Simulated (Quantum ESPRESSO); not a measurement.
# Na3TeBr (invented, antiperovskite type): band edges, effective masses and transport, part 3 of 5

Wanted: the gap, valleys, effective masses and constant-relaxation-time transport of Na3TeBr (invented, antiperovskite type).

Quantum ESPRESSO 7.5; DFT PBE, scalar-relativistic, plane waves, GBRV ultrasoft pseudopotentials.

So far, gap on the ground-state mesh (eV): step 2 (a first look on a coarse mesh) 2.03; step 3 (relaxing cell and atoms, occupations fixed, SCF threshold …) 2.41. The relaxed cell has a = 5.834 Å (conventional setting).

### 4. Ground state

The self-consistent density of the unstrained cell, on which its band runs build.

scf.in reads:

```
 &control
    calculation='scf',
    prefix='x',
    outdir='./tmp',
    pseudo_dir='./pseudo',
    tprnfor=.true.,
    tstress=.true.,
 /
 &system
    ibrav=0,
    nat=5,
    ntyp=3,
    ecutwfc=45.0,
    ecutrho=270.0,
    occupations='fixed',
    nbnd=22,
 /
 &electrons
    conv_thr=1.0d-12,
    mixing_beta=0.7,
    electron_maxstep=100,
 /
ATOMIC_SPECIES
 Br     79.9040  Br.upf
 Te    127.6000  Te.upf
 Na     22.9898  Na.upf
CELL_PARAMETERS angstrom
     5.833507903    0.000000000    0.000000000
     0.000000000    5.833507903    0.000000000
     0.000000000    0.000000000    5.833507903
ATOMIC_POSITIONS crystal
 Br     0.000000000   0.000000000   0.000000000
 Te     0.500000000   0.500000000   0.500000000
 Na     0.500000000   0.500000000   0.000000000
 Na     0.500000000   0.000000000   0.500000000
 Na     0.000000000   0.500000000   0.500000000
K_POINTS automatic
 4 4 4 0 0 0
```

Started as:

```bash
$ OMP_NUM_THREADS=1 mpirun -n 4 pw.x -nk 4 -in scf.in > scf.out
```

What it wrote:

```text
[banner, memory and clock lines left out]
Program PWSCF v.7.5

     Message from routine setup:
     using ibrav=0 with symmetry is DISCOURAGED, use correct ibrav instead

     G-vector sticks info

     bravais-lattice index     =            0
     lattice parameter (alat)  =      11.0237  a.u.
     unit-cell volume          =    1339.6334 (a.u.)^3
     number of atoms/cell      =            5
     number of atomic types    =            3
     number of electrons       =        40.00
     number of Kohn-Sham states=           22
     kinetic-energy cutoff     =      45.0000  Ry
     charge density cutoff     =     270.0000  Ry
     scf convergence threshold =      1.0E-12
     mixing beta               =       0.7000
     number of iterations used =            8  plain     mixing
     Exchange-correlation=  SLA  PW   PBX  PBC
                           (   1   4   3   4   0   0   0)

     celldm(1)=  11.023732  celldm(2)=   0.000000  celldm(3)=   0.000000
     celldm(4)=   0.000000  celldm(5)=   0.000000  celldm(6)=   0.000000

     crystal axes: (cart. coord. in units of alat)
               a(1) = (   1.000000   0.000000   0.000000 )
               a(2) = (   0.000000   1.000000   0.000000 )
               a(3) = (   0.000000   0.000000   1.000000 )

     reciprocal axes: (cart. coord. in units 2 pi/alat)
               b(1) = (  1.000000  0.000000  0.000000 )
               b(2) = (  0.000000  1.000000  0.000000 )
               b(3) = (  0.000000  0.000000  1.000000 )

     PseudoPot. # 1 for Br read from file:
     ./pseudo/Br.upf
     Pseudo is Ultrasoft + core correction, Zval =  7.0
     Using radial grid of  879 points,  6 beta functions with:
                l(1) =   0
                l(2) =   0
                l(3) =   1
                l(4) =   1
                l(5) =   2
                l(6) =   2
     Q(r) pseudized with  8 coefficients,  rinner =    1.100   1.100   1.100
                                                       1.100   1.100

     PseudoPot. # 2 for Te read from file:
     ./pseudo/Te.upf
     Pseudo is Ultrasoft + core correction, Zval =  6.0
     Using radial grid of  891 points,  5 beta functions with:
                l(1) =   0
                l(2) =   0
                l(3) =   1
                l(4) =   1
                l(5) =   2
     Q(r) pseudized with  6 coefficients,  rinner =    1.800   1.800   1.800
                                                       1.800   1.800

     PseudoPot. # 3 for Na read from file:
     ./pseudo/Na.upf
     Pseudo is Ultrasoft, Zval =  9.0
     Using radial grid of  819 points,  5 beta functions with:
                l(1) =   0
                l(2) =   0
                l(3) =   1
                l(4) =   1
                l(5) =   2
     Q(r) pseudized with  8 coefficients,  rinner =    1.250   1.250   1.250
                                                       1.250   1.250

     atomic species   valence    mass     pseudopotential
     Br                7.00    79.90400     Br( 1.00)
     Te                6.00   127.60000     Te( 1.00)
     Na                9.00    22.98980     Na( 1.00)

     48 Sym. Ops., with inversion, found

   Cartesian axes

     site n.     atom                  positions (alat units)
         1        Br     tau(   1) = (   0.0000000   0.0000000   0.0000000  )
         2        Te     tau(   2) = (   0.5000000   0.5000000   0.5000000  )
         3        Na     tau(   3) = (   0.5000000   0.5000000   0.0000000  )
         4        Na     tau(   4) = (   0.5000000   0.0000000   0.5000000  )
         5        Na     tau(   5) = (   0.0000000   0.5000000   0.5000000  )

     number of k points=    10
                       cart. coord. in units 2pi/alat
        k(    1) = (   0.0000000   0.0000000   0.0000000), wk =   0.0312500
        k(    2) = (   0.0000000   0.0000000   0.2500000), wk =   0.1875000
        k(    3) = (   0.0000000   0.0000000  -0.5000000), wk =   0.0937500
        k(    4) = (   0.0000000   0.2500000   0.2500000), wk =   0.3750000
        k(    5) = (   0.0000000   0.2500000  -0.5000000), wk =   0.3750000
        k(    6) = (   0.0000000  -0.5000000  -0.5000000), wk =   0.0937500
        k(    7) = (   0.2500000   0.2500000   0.2500000), wk =   0.2500000
        k(    8) = (   0.2500000   0.2500000  -0.5000000), wk =   0.3750000
        k(    9) = (   0.2500000  -0.5000000  -0.5000000), wk =   0.1875000
        k(   10) = (  -0.5000000  -0.5000000  -0.5000000), wk =   0.0312500

     Dense  grid:   100377 G-vectors     FFT dimensions: (  60,  60,  60)

     Smooth grid:    54795 G-vectors     FFT dimensions: (  48,  48,  48)

     Initial potential from superposition of free atoms

     starting charge      39.9809, renormalised to      40.0000
     Starting wfcs are   23 randomized atomic wfcs

     per-process dynamical memory:    70.5 Mb

     Self-consistent Calculation

     iteration #  1     ecut=    45.00 Ry     beta= 0.70
     Davidson diagonalization with overlap
     ethr =  1.00E-02,  avg # of iterations =  3.2

     Threshold (ethr) on eigenvalues was too large:
     Diagonalizing with lowered threshold

     Davidson diagonalization with overlap
     ethr =  6.08E-04,  avg # of iterations =  1.8

     total energy              =    -359.66149723 Ry
     estimated scf accuracy    <       0.22943212 Ry

     iteration #  2     ecut=    45.00 Ry     beta= 0.70
     Davidson diagonalization with overlap
     ethr =  5.74E-04,  avg # of iterations =  2.6

     total energy              =    -359.72578246 Ry
     estimated scf accuracy    <       0.05733529 Ry

     iteration #  3     ecut=    45.00 Ry     beta= 0.70
     Davidson diagonalization with overlap
     ethr =  1.43E-04,  avg # of iterations =  3.9

     total energy              =    -359.73614533 Ry
     estimated scf accuracy    <       0.00119696 Ry

     iteration #  4     ecut=    45.00 Ry     beta= 0.70
     Davidson diagonalization with overlap
     ethr =  2.99E-06,  avg # of iterations =  6.1

     total energy              =    -359.73654580 Ry
     estimated scf accuracy    <       0.00054170 Ry

     iteration #  5     ecut=    45.00 Ry     beta= 0.70
     Davidson diagonalization with overlap
     ethr =  1.35E-06,  avg # of iterations =  2.0

     total energy              =    -359.73658419 Ry
     estimated scf accuracy    <       0.00007267 Ry

     iteration #  6     ecut=    45.00 Ry     beta= 0.70
     Davidson diagonalization with overlap
     ethr =  1.82E-07,  avg # of iterations =  2.6

     total energy              =    -359.73660473 Ry
     estimated scf accuracy    <       0.00000175 Ry

     iteration #  7     ecut=    45.00 Ry     beta= 0.70
     Davidson diagonalization with overlap
     ethr =  4.38E-09,  avg # of iterations =  4.0

     total energy              =    -359.73660572 Ry
     estimated scf accuracy    <       0.00000026 Ry

     iteration #  8     ecut=    45.00 Ry     beta= 0.70
     Davidson diagonalization with overlap
     ethr =  6.50E-10,  avg # of iterations =  2.5

     total energy              =    -359.73660572 Ry
     estimated scf accuracy    <       0.00000010 Ry

     iteration #  9     ecut=    45.00 Ry     beta= 0.70
     Davidson diagonalization with overlap
     ethr =  2.45E-10,  avg # of iterations =  2.2

     total energy              =    -359.73660574 Ry
     estimated scf accuracy    <          8.3E-09 Ry

     iteration # 10     ecut=    45.00 Ry     beta= 0.70
     Davidson diagonalization with overlap
     ethr =  2.09E-11,  avg # of iterations =  2.8

     total energy              =    -359.73660575 Ry
     estimated scf accuracy    <          1.4E-10 Ry

     iteration # 11     ecut=    45.00 Ry     beta= 0.70
     Davidson diagonalization with overlap
     ethr =  3.59E-13,  avg # of iterations =  5.3

     total energy              =    -359.73660575 Ry
     estimated scf accuracy    <          9.2E-11 Ry

     iteration # 12     ecut=    45.00 Ry     beta= 0.70
     Davidson diagonalization with overlap
     ethr =  2.30E-13,  avg # of iterations =  2.9

     total energy              =    -359.73660575 Ry
     estimated scf accuracy    <          2.4E-11 Ry

     iteration # 13     ecut=    45.00 Ry     beta= 0.70
     Davidson diagonalization with overlap
     ethr =  1.00E-13,  avg # of iterations =  2.0

     total energy              =    -359.73660575 Ry
     estimated scf accuracy    <          1.5E-12 Ry

     iteration # 14     ecut=    45.00 Ry     beta= 0.70
     Davidson diagonalization with overlap
     ethr =  1.00E-13,  avg # of iterations =  1.0

     End of self-consistent calculation

          k = 0.0000 0.0000 0.0000 (  6859 PWs)   bands (ev):

   -51.0629 -51.0625 -51.0625 -22.9987 -22.9987 -22.9987 -22.9971 -22.9971
   -22.9971 -22.9562 -22.9562 -22.9562 -12.3576  -8.7997  -0.7742  -0.7742
    -0.7742  -0.0487  -0.0487  -0.0487   2.3589   4.4170

          k = 0.0000 0.0000 0.2500 (  6808 PWs)   bands (ev):

   -51.0629 -51.0625 -51.0625 -22.9985 -22.9984 -22.9984 -22.9972 -22.9972
   -22.9971 -22.9568 -22.9563 -22.9563 -12.3557  -8.7776  -0.8618  -0.6916
    -0.6916  -0.4529  -0.1323  -0.1323   3.0444   4.8410

          k = 0.0000 0.0000-0.5000 (  6848 PWs)   bands (ev):

   -51.0628 -51.0626 -51.0625 -22.9983 -22.9979 -22.9979 -22.9976 -22.9976
   -22.9971 -22.9574 -22.9565 -22.9565 -12.3538  -8.7552  -0.8916  -0.8136
    -0.5674  -0.5674  -0.2582  -0.2582   4.0349   4.6200

          k = 0.0000 0.2500 0.2500 (  6823 PWs)   bands (ev):

   -51.0628 -51.0626 -51.0625 -22.9995 -22.9982 -22.9979 -22.9976 -22.9973
   -22.9959 -22.9601 -22.9565 -22.9536 -12.3540  -8.7547  -1.0241  -0.7898
    -0.6318  -0.5040  -0.1748  -0.1309   3.4648   4.7402

          k = 0.0000 0.2500-0.5000 (  6838 PWs)   bands (ev):

   -51.0628 -51.0626 -51.0625 -23.0000 -22.9978 -22.9977 -22.9977 -22.9976
   -22.9953 -22.9617 -22.9566 -22.9526 -12.3523  -8.7313  -1.1147  -1.0465
    -0.5537  -0.3367  -0.2360  -0.2204   4.2038   4.2039

          k = 0.0000-0.5000-0.5000 (  6872 PWs)   bands (ev):

   -51.0626 -51.0626 -51.0626 -23.0009 -22.9977 -22.9977 -22.9976 -22.9976
   -22.9944 -22.9638 -22.9567 -22.9509 -12.3508  -8.7071  -1.2518  -1.2518
    -0.5398  -0.2132  -0.1852  -0.1852   3.8239   4.2221

          k = 0.2500 0.2500 0.2500 (  6809 PWs)   bands (ev):

   -51.0628 -51.0626 -51.0626 -22.9997 -22.9992 -22.9992 -22.9962 -22.9962
   -22.9957 -22.9634 -22.9537 -22.9537 -12.3525  -8.7314  -0.9142  -0.9049
    -0.9049  -0.3058  -0.2641  -0.2641   3.9114   5.2401

          k = 0.2500 0.2500-0.5000 (  6834 PWs)   bands (ev):

   -51.0627 -51.0626 -51.0626 -23.0001 -22.9998 -22.9993 -22.9961 -22.9955
   -22.9952 -22.9654 -22.9537 -22.9522 -12.3509  -8.7078  -1.0949  -1.0340
    -0.6611  -0.5227  -0.3071  -0.1975   4.3603   4.7512

          k = 0.2500-0.5000-0.5000 (  6832 PWs)   bands (ev):

   -51.0626 -51.0626 -51.0626 -23.0009 -22.9999 -22.9999 -22.9954 -22.9954
   -22.9944 -22.9677 -22.9531 -22.9509 -12.3495  -8.6838  -1.1118  -1.1118
    -0.6503  -0.5052  -0.3582  -0.3582   4.3026   5.0642

          k =-0.5000-0.5000-0.5000 (  6776 PWs)   bands (ev):

   -51.0626 -51.0626 -51.0626 -23.0009 -23.0009 -23.0009 -22.9944 -22.9944
   -22.9944 -22.9703 -22.9509 -22.9509 -12.3482  -8.6601  -0.7526  -0.7526
    -0.7526  -0.7510  -0.7510  -0.7510   4.9669   4.9669

     highest occupied, lowest unoccupied level (ev):    -0.0487    2.3589

!    total energy              =    -359.73660575 Ry
     estimated scf accuracy    <          1.2E-13 Ry

     The total energy is the sum of the following terms:
     one-electron contribution =    -286.64486419 Ry
     hartree contribution      =     149.64760475 Ry
     xc contribution           =     -83.73226363 Ry
     ewald contribution        =    -139.00708268 Ry

     convergence has been achieved in  14 iterations

     Forces acting on atoms (cartesian axes, Ry/au):

     atom    1 type  1   force =     0.00000000    0.00000000    0.00000000
     atom    2 type  2   force =     0.00000000    0.00000000    0.00000000
     atom    3 type  3   force =     0.00000000    0.00000000    0.00000000
     atom    4 type  3   force =     0.00000000    0.00000000    0.00000000
     atom    5 type  3   force =     0.00000000    0.00000000    0.00000000

     Total force =     0.000000     Total SCF correction =     0.000000

     Computing stress (Cartesian axis) and pressure

          total   stress  (Ry/bohr**3)                   (kbar)     P=       -0.25
  -0.00000169   0.00000000   0.00000000           -0.25        0.00        0.00
   0.00000000  -0.00000169   0.00000000            0.00       -0.25        0.00
   0.00000000   0.00000000  -0.00000169            0.00        0.00       -0.25

     XML data file, charge density, pseudopotentials, collected wavefunctions
```

Wall time 17 s (4 MPI ranks of Arm Neoverse V2, shared host); peak memory 0.19 GiB; 67 s of CPU time.

At this level the gap is 2.41 eV on the k-mesh of the self-consistent run, which can miss the band edges.

[end of part 3 of 5]

[Launcher and loader lines and one remark on files are left out of these logs.]

[Logs are printed without paths, hosts, clocks, repeated set-up lines and the standing remarks that a program may print on its own settings, such as how far it seeks lower states.]

[Hosts, paths, dates, database ids (printed as entryN), source tags and the programs' standing remarks are cut or masked in the printed files.]
